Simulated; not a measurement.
# 1T-SnBr2 bilayer (AA) in a perpendicular field, part 3 of 4

Aim: how the 1T-SnBr2 bilayer (AA) screens a field along its normal, and what the field does to its bands. A positive field points along +c.

Plane-wave DFT, PBE-D3(BJ), built-in PAW (the session's first sound run).

So far, gap on the k-mesh (eV): step 2 (relaxing the slab) 2.07; step 3 (single point, field 0, start network) 2.07; step 4 (atoms held, field 0.1 V/Å) 2.02; step 5 (atoms held, field -0.1 V/Å) 2.02.

### 8. Response, atoms held

This step: plane-wave DFT, PBE-D3(BJ), built-in PAW; response to a field along the normal, atoms held.

The dipoles give the slope, and the difference of two potentials shows where the field is screened.

This step gave:

```
equivalent conductor thickness p/(ε₀AE) : 9.692 Å
distance between the outer atoms        : 9.757 Å
```

The dipole of the cell by applied field:

| applied field (V/Å) | dipole of the cell (e·Å) |
| --- | --- |
| -0.300 | -0.258 |
| -0.100 | -0.0861 |
| 0.000 | -6.2e-6 |
| 0.100 | 0.0861 |
| 0.500 | 0.431 |

Local field over the applied field, running mean. From the potentials at -0.1 and 0.1 V/Å; running mean over 2.5 Å. The local field over applied field by z:

| z (Å) | local field over applied field |
| --- | --- |
| 4.5 | 0.999 |
| 5.0 | 0.998 |
| 5.5 | 0.993 |
| 6.0 | 0.978 |
| 6.5 | 0.940 |
| 7.0 | 0.853 |
| 7.5 | 0.717 |
| 8.0 | 0.557 |
| 8.5 | 0.391 |
| 9.0 | 0.246 |
| 9.5 | 0.154 |
| 10.0 | 0.111 |
| 10.5 | 0.0928 |
| 11.0 | 0.0958 |
| 11.5 | 0.119 |
| 12.0 | 0.166 |
| 12.5 | 0.255 |
| 13.0 | 0.359 |
| 13.5 | 0.426 |
| 14.0 | 0.440 |
| 14.5 | 0.400 |
| 15.0 | 0.310 |
| 15.5 | 0.208 |
| 16.0 | 0.139 |
| 16.5 | 0.105 |
| 17.0 | 0.0916 |
| 17.5 | 0.0990 |
| 18.0 | 0.128 |
| 18.5 | 0.191 |
| 19.0 | 0.311 |
| 19.5 | 0.471 |
| 20.0 | 0.636 |
| 20.5 | 0.788 |
| 21.0 | 0.902 |
| 21.5 | 0.963 |
| 22.0 | 0.987 |
| 22.5 | 0.996 |
| 23.0 | 0.999 |
| 23.5 | 1.000 |

Electrons, planar mean, per unit field. Table of induced electron density by z:

z (Å), induced electron density (e/Å³ per V/Å) and a bar from the least value:
```
      4.5    0.00000 ###############
      5.0    0.00001 ###############
      5.5    0.00003 ###############
      6.0    0.00009 ###############
      6.5    0.00029 ################
      7.0    0.00081 ##################
      7.5    0.00197 ########################
      8.0    0.00321 ##############################
      8.5    0.00216 #########################
      9.0    0.00106 ####################
      9.5    0.00059 #################
     10.0   -0.00019 ##############
     10.5   -0.00028 #############
     11.0    0.00039 ################
     11.5   -0.00002 ##############
     12.0   -0.00068 ###########
     12.5   -0.00117 #########
     13.0   -0.00226 ####
     13.5   -0.00184 ######
     14.0    0.00064 ##################
     14.5    0.00245 ##########################
     15.0    0.00166 #######################
     15.5    0.00085 ###################
     16.0    0.00041 ################
     16.5   -0.00030 #############
     17.0   -0.00011 ##############
     17.5    0.00041 ################
     18.0   -0.00017 ##############
     18.5   -0.00082 ###########
     19.0   -0.00144 ########
     19.5   -0.00301 
     20.0   -0.00274 #
     20.5   -0.00132 ########
     21.0   -0.00050 ############
     21.5   -0.00017 ##############
     22.0   -0.00005 ##############
     22.5   -0.00002 ##############
     23.0    0.00000 ##############
     23.5    0.00000 ##############
```

The smaller of the gaps on the path and on the k-mesh, counted as 0 under 0.03 eV. The gap by applied field:

| applied field (V/Å) | gap (eV) |
| --- | --- |
| -0.300 | 1.77 |
| -0.100 | 2.02 |
| 0.000 | 2.07 |
| 0.100 | 2.02 |
| 0.500 | 1.48 |

By hand: between -0.1 and 0.1 V/Å the dipole changes by 0.1722 e·Å, a slope of 0.8609 e·Å²/V. A perfect conductor of thickness t has p = ε₀AEt, so t = 180.95 × 0.8609 / 16.073 = 9.69 Å (e/ε₀ = 180.95 V·Å, A in Å²).

The induced dipole is that of a conductor 9.69 Å thick.

### 9. Relaxing in the field, field 0.1 V/Å

This step: plane-wave DFT, PBE-D3(BJ), built-in PAW.

Now the atoms may follow the field. A weak field makes forces of meV/Å to tens of meV/Å, so the force tolerance is set well below the usual one.

The input, input.yaml:

```yaml
crystal:
  lattice:
    - [4.3080181595, 0.0, 0.0]
    - [-2.1540090797, 3.7308531661, 0.0]
    - [0.0, 0.0, 27.7574060698]
  atoms:
    - { symbol: Br, position: [0.6666666667, 0.3333333333, 0.32423779] }
    - { symbol: Sn, position: [0.0, 0.0, 0.385198842] }
    - { symbol: Br, position: [0.3333333333, 0.6666666667, 0.44597162] }
    - { symbol: Br, position: [0.6666666667, 0.3333333333, 0.55402838] }
    - { symbol: Sn, position: [0.0, 0.0, 0.614801158] }
    - { symbol: Br, position: [0.3333333333, 0.6666666667, 0.67576221] }
kpoints:
  mp_grid: { grid: [12, 12, 1] }
hamiltonian:
  xc: pbe
  dispersion: d3bj
scf:
  occupations: { method: fermi_dirac, width: 0.05 }
  convergence: { dr2_threshold: 1.0e-10 }
efield:
  axis: 3
  dipole_correction: true
  ramp_position: 0.9604
  ramp_width: 0.0793
  amplitude: 0.1
relax:
  f_tol: 0.001
  max_steps: 60
output:
  write_potential: true
  write_density: true
  volumetric_format: npy
```

Launch:

```sh
dft run input.yaml --threads 4 --pin off --max-ram 12288MiB --backend cpu --events-out ev --progress --plain --runs-dir out
```

Numbers of over 12 decimals in the logs are rounded to 6 here.

The program printed:

```text
[...]
Crystal: 6 atoms, lattice volume = 446.133 Å³
Basis set: ecut = 420 eV, 8643 PW (Γ), exchange–correlation on 60×60×384 points (8 copies of the dense FFT grid, shifted against one another)
Bands: 34, of which v1, the nominal top of the filled ones, is band 28 counted from 1 (27 counted from 0)
Symmetry: 6 space group operations
k-points: 19 of 144 (time reversal used)
[...]
SCF iter   1: F=—  HF=-23187.663101 eV  |F-HF|=—  |Δ(HF+E_count)|=         —  Δρ=1.42e-2  dr2=2.43e0  ethr=3.10e-3  p=0.102 e·Å  D=4.13e-2 V/Å  ΔV_dip=-1.15 eV  dr2_dipole=1.02e-3  V_vac-E_F(+/−)=5.76/4.41 eV  ⟨swp⟩=10.3  Hψ=3364  notcnv=0
[...]
SCF iter  12: F=-23187.013946 eV  HF=-23187.013946 eV  |F-HF|=1.46e-11  |Δ(HF+E_count)|=  4.33e-10  Δρ=8.78e-8  dr2=4.82e-11  ethr=1.00e-12  p=0.086 e·Å  D=3.49e-2 V/Å  ΔV_dip=-0.97 eV  dr2_dipole=5.55e-14  V_vac-E_F(+/−)=5.99/4.46 eV  ⟨swp⟩=8.0  Hψ=3785  notcnv=0
SCF 1 converged in 12 iterations: F = -23187.013946 eV  dr2 = 4.82e-11
[...]
relax step   1: F+E_penalty+E_count = -23187.01394579 eV  Δ(F+E_penalty+E_count) = +0.000e0 eV  max|allowed force component| = 4.299e-2 eV/Å  Δτ_max = 0.0000 Å  (12 SCF iters, accepted)
[...]
SCF iter   9: F=-23187.014205 eV  HF=-23187.014205 eV  |F-HF|=2.91e-11  |Δ(HF+E_count)|=  4.37e-10  Δρ=5.58e-8  dr2=2.64e-11  ethr=1.00e-12  p=0.093 e·Å  D=3.76e-2 V/Å  ΔV_dip=-1.04 eV  dr2_dipole=1.19e-13  V_vac-E_F(+/−)=5.95/4.50 eV  ⟨swp⟩=7.9  Hψ=3613  notcnv=0
SCF 2 converged in 9 iterations: F = -23187.014205 eV  dr2 = 2.64e-11
relax step   2: F+E_penalty+E_count = -23187.01420455 eV  Δ(F+E_penalty+E_count) = -2.588e-4 eV  max|allowed force component| = 9.451e-3 eV/Å  Δτ_max = 0.0062 Å  (9 SCF iters, accepted)
SCF iter   1: F=—  HF=-23187.014333 eV  |F-HF|=—  |Δ(HF+E_count)|=         —  Δρ=2.61e-5  dr2=3.45e-5  ethr=6.05e-7  p=0.093 e·Å  D=3.76e-2 V/Å  ΔV_dip=-1.04 eV  dr2_dipole=1.54e-5  V_vac-E_F(+/−)=5.95/4.50 eV  ⟨swp⟩=2.2  Hψ=1124  notcnv=0  defer=26
[...]
SCF iter   8: F=-23187.014217 eV  HF=-23187.014217 eV  |F-HF|=3.27e-11  |Δ(HF+E_count)|=  1.16e-10  Δρ=3.49e-8  dr2=9.94e-12  ethr=1.00e-12  p=0.091 e·Å  D=3.71e-2 V/Å  ΔV_dip=-1.03 eV  dr2_dipole=1.76e-14  V_vac-E_F(+/−)=5.96/4.49 eV  ⟨swp⟩=7.1  Hψ=3362  notcnv=0
SCF 3 converged in 8 iterations: F = -23187.014217 eV  dr2 = 9.94e-12
relax step   3: F+E_penalty+E_count = -23187.01421742 eV  Δ(F+E_penalty+E_count) = -1.287e-5 eV  max|allowed force component| = 2.436e-5 eV/Å  Δτ_max = 0.0011 Å  (8 SCF iters, accepted)
[...]
the band table was solved once a step of the walk had ended and its energy, with any forces and stress, was formed, with the checks that follow a solve (3357 applications of the Hamiltonian). They found nothing against the state; the energy, forces and stress were not computed again (output.eigenvalues in the input reference)
[...]
SCF converged after 8 iterations
Free energy (F): -23187.014217 eV
[...]
Internal energy: -23187.014217 eV  (E = F + TS)
E sigma→0 (E₀):  -23187.014217 eV
Fermi energy:    -0.713902 eV
Dipole field:    D = 0.037109 V/Å  (p = 0.091493 e·Å, saw-weighted, corrected)
Work function:   not extracted (applied field tilts the vacuum); planar V_es + V_field profile in the machine report
[...]
--- Forces (eV/Å), atoms counted from 1 ---
  atom   1  Br    -0.00000000     0.00000000     0.00002230
  atom   2  Sn     0.00000000     0.00000000    -0.00000755
  atom   3  Br     0.00000000    -0.00000000    -0.00002413
  atom   4  Br    -0.00000000     0.00000000     0.00001857
  atom   5  Sn     0.00000000     0.00000000     0.00001577
  atom   6  Br     0.00000000    -0.00000000    -0.00002358
  max |Σ_I F_I| component: 1.38e-6 eV/Å
--- Band table (eV; the first three rows and the last of 19) ---
  k-point 0: bands = [... 24 lower, -3.3120, -3.3120, -2.6045, -2.0452, 0.2380, 0.4420, 1.7293, 1.7293, ... 2 higher]
  k-point 1: bands = [... 24 lower, -3.2817, -3.2695, -2.3754, -2.0002, 0.4479, 0.6287, 1.6493, 1.7869, ... 2 higher]
  k-point 2: bands = [... 24 lower, -3.2443, -3.2311, -2.1160, -1.9359, 0.8212, 1.0190, 1.5549, 1.8091, ... 2 higher]
  k-point 18: bands = [... 24 lower, -3.3546, -3.3413, -2.0815, -1.7948, 1.8546, 1.8585, 2.2153, 2.2283, ... 2 higher]
--- Relaxed structure (3 steps of the walk, 3 accepted, 0 SCFs on fresh bases) ---
  F+E_penalty+E_count = -23187.01421742 eV   max|allowed force component| = 2.436e-5 eV/Å
  atoms:
    - { symbol: Br, position: [0.666667, 0.333333, 0.324199] }
    - { symbol: Sn, position: [0, 0, 0.385382] }
    - { symbol: Br, position: [0.333333, 0.666667, 0.445924] }
    - { symbol: Br, position: [0.666667, 0.333333, 0.553934] }
    - { symbol: Sn, position: [0, 0, 0.614920] }
    - { symbol: Br, position: [0.333333, 0.666667, 0.675641] }
```

It took 15 s on 4 threads of Intel Xeon Platinum 8488C (Sapphire Rapids), shared host; peak memory 0.83 GiB; 58 s of CPU time.

Step by step:

| step | energy less that of the first step (eV) | largest force component (eV/Å) |
| --- | --- | --- |
| 1 | 0.0000 | 0.0430 |
| 2 | -0.0003 | 0.0095 |
| 3 | -0.0003 | 0.0000 |

Forces are held to the 6 operations that the run works with; a distortion that breaks them can't arise in this run.

Final coordinates:

```xyz
6
Lattice="4.3080 0.0000 0.0000 -2.1540 3.7309 0.0000 0.0000 0.0000 27.7574" Properties=species:S:1:pos:R:3
Br    2.1540    1.2436    8.9989
Sn    0.0000    0.0000   10.6972
Br    0.0000    2.4872   12.3777
Br    2.1540    1.2436   15.3758
Sn    0.0000    0.0000   17.0686
Br    0.0000    2.4872   18.7540
```

Numbers from this step:

```
gap on the k-mesh       : 2.033 eV
dipole along the normal : 0.09149 e·Å
```

The relaxation took 3 steps and lowered the energy by 2.7e-4 eV; the largest force on the free atoms ends at 2.4e-5 eV/Å.

The dipole is 0.0915 e·Å, and the gap on the mesh 2.033 eV.

### 10. Relaxing in the field, field -0.1 V/Å

The opposite sign, again from the field-free geometry; the difference of the two cancels what relaxes without a field.

input.yaml, as its differences from that of step 9:

```diff
@@ -25,3 +25,3 @@
   ramp_width: 0.0793
-  amplitude: 0.1
+  amplitude: -0.1
 relax:
```

The program printed:

```text
[...]
Crystal: 6 atoms, lattice volume = 446.133 Å³
Basis set: ecut = 420 eV, 8643 PW (Γ), exchange–correlation on 60×60×384 points (8 copies of the dense FFT grid, shifted against one another)
Bands: 34, of which v1, the nominal top of the filled ones, is band 28 counted from 1 (27 counted from 0)
Symmetry: 6 space group operations
k-points: 19 of 144 (time reversal used)
[...]
F+E_penalty+E_count = -23187.01421742 eV   max|allowed force component| = 2.422e-5 eV/Å
  atoms:
    - { symbol: Br, position: [0.666667, 0.333333, 0.324359] }
    - { symbol: Sn, position: [0, 0, 0.385080] }
    - { symbol: Br, position: [0.333333, 0.666667, 0.446066] }
    - { symbol: Br, position: [0.666667, 0.333333, 0.554076] }
    - { symbol: Sn, position: [0, 0, 0.614618] }
    - { symbol: Br, position: [0.333333, 0.666667, 0.675801] }
[key lines of the parts left out:]
SCF converged after 8 iterations
Free energy (F): -23187.014217 eV
Fermi energy:    -0.713727 eV
Dipole field:    D = -0.037110 V/Å  (p = -0.091493 e·Å, saw-weighted, corrected)
```

The job ended after 16 s (4 threads; peak memory 0.82 GiB).

The steps of the relaxation:

| step | energy less that of the first step (eV) | largest force component (eV/Å) |
| --- | --- | --- |
| 1 | 0.0000 | 0.0430 |
| 2 | -0.0003 | 0.0095 |
| 3 | -0.0003 | 0.0000 |

The run keeps the 6 symmetry operations that it works with, so distortions that break them were not tested.

Final coordinates:

```xyz
6
Lattice="4.3080 0.0000 0.0000 -2.1540 3.7309 0.0000 0.0000 0.0000 27.7574" Properties=species:S:1:pos:R:3
Br    2.1540    1.2436    9.0034
Sn    0.0000    0.0000   10.6888
Br    0.0000    2.4872   12.3816
Br    2.1540    1.2436   15.3797
Sn    0.0000    0.0000   17.0602
Br    0.0000    2.4872   18.7585
```

This step gave:

| Property | Result |
| --- | --- |
| dipole along the normal | -0.09149 e·Å |

The relaxation took 3 steps and lowered the energy by 2.7e-4 eV; the largest force on the free atoms ends at 2.4e-5 eV/Å.

The dipole is -0.0915 e·Å, and the gap on the mesh 2.033 eV.

### 11. Response, atoms relaxed

This step: plane-wave DFT, PBE-D3(BJ), built-in PAW; response to a field along the normal, atoms relaxed.

The same analysis on the two relaxed runs holds the ionic part too; their mesh is coarser, so small differences from the held value can come from that.

Numbers from this step:

```yaml
equivalent_conductor_thickness_p_eps_0ae: 10.30 Å
distance_between_the_outer_atoms: 9.755 Å
```

Table of dipole of the cell by applied field:

| applied field (V/Å) | dipole of the cell (e·Å) |
| --- | --- |
| -0.1000 | -0.0915 |
| 0.1000 | 0.0915 |

Local field over the applied field, running mean. From the potentials at -0.1 and 0.1 V/Å; running mean over 2.5 Å. Local field over applied field against z:

z (Å), local field over applied field and a bar from the least value:
```
      4.5      0.999 ##############################
      5.0      0.998 ##############################
      5.5      0.993 ##############################
      6.0      0.975 #############################
      6.5      0.924 ############################
      7.0      0.761 #########################
      7.5      0.665 #######################
      8.0      0.669 #######################
      8.5      0.599 #####################
      9.0      0.212 #############
      9.5      0.198 ############
     10.0      0.034 #########
     10.5     -0.341 
     11.0     -0.302 #
     11.5      0.119 ###########
     12.0      0.147 ###########
     12.5      0.270 ##############
     13.0      0.545 ####################
     13.5      0.400 #################
     14.0      0.358 ################
     14.5      0.489 ###################
     15.0      0.460 ##################
     15.5      0.138 ###########
     16.0      0.210 #############
     16.5     -0.093 ######
     17.0     -0.364 
     17.5     -0.211 ###
     18.0      0.199 ############
     18.5      0.128 ###########
     19.0      0.404 #################
     19.5      0.662 #######################
     20.0      0.666 #######################
     20.5      0.680 #######################
     21.0      0.863 ###########################
     21.5      0.956 #############################
     22.0      0.986 ##############################
     22.5      0.996 ##############################
     23.0      0.999 ##############################
     23.5      1.000 ##############################
```

The induced electron density oscillates, so the rows of the table below give means over windows of 2.75 Å about each position, cut where the curve ends. Its maxima inside the range that stand out by 2 % of the span (Å: e/Å³ per V/Å): 8.2: 0.00965, 11.0: 0.0538, 14.6: 0.00826, 17.3: 0.0536. Its minima: 10.4: -0.0536, 13.2: -0.00826, 16.8: -0.0538, 19.5: -0.00965.

Electrons, planar mean, per unit field. The induced electron density by z; means over each step:

z (Å), induced electron density (e/Å³ per V/Å) and a bar from the least value:
```
     5.42     0.0001 ################
     8.17     0.0027 ##############################
    10.92     0.0005 ##################
    13.67    -0.0001 ###############
    16.42    -0.0029 
    19.17     0.0001 ################
    21.92    -0.0003 ##############
```

The induced dipole is that of a conductor 10.30 Å thick.

(Continued in part 4 of 4.)

[Logs are printed without paths, hosts, clocks, repeated set-up lines and the standing remarks that a program may print on its own settings, such as how far it seeks lower states.]

[Hosts, paths, dates, database ids (printed as entryN), source tags and the programs' standing remarks are cut or masked in the printed files.]

[Maps of the electrostatic potential energy from the program leave out the sawtooth potential of an applied field or a dipole correction, so their vacuum need not be flat; planar profiles and work functions include it.]
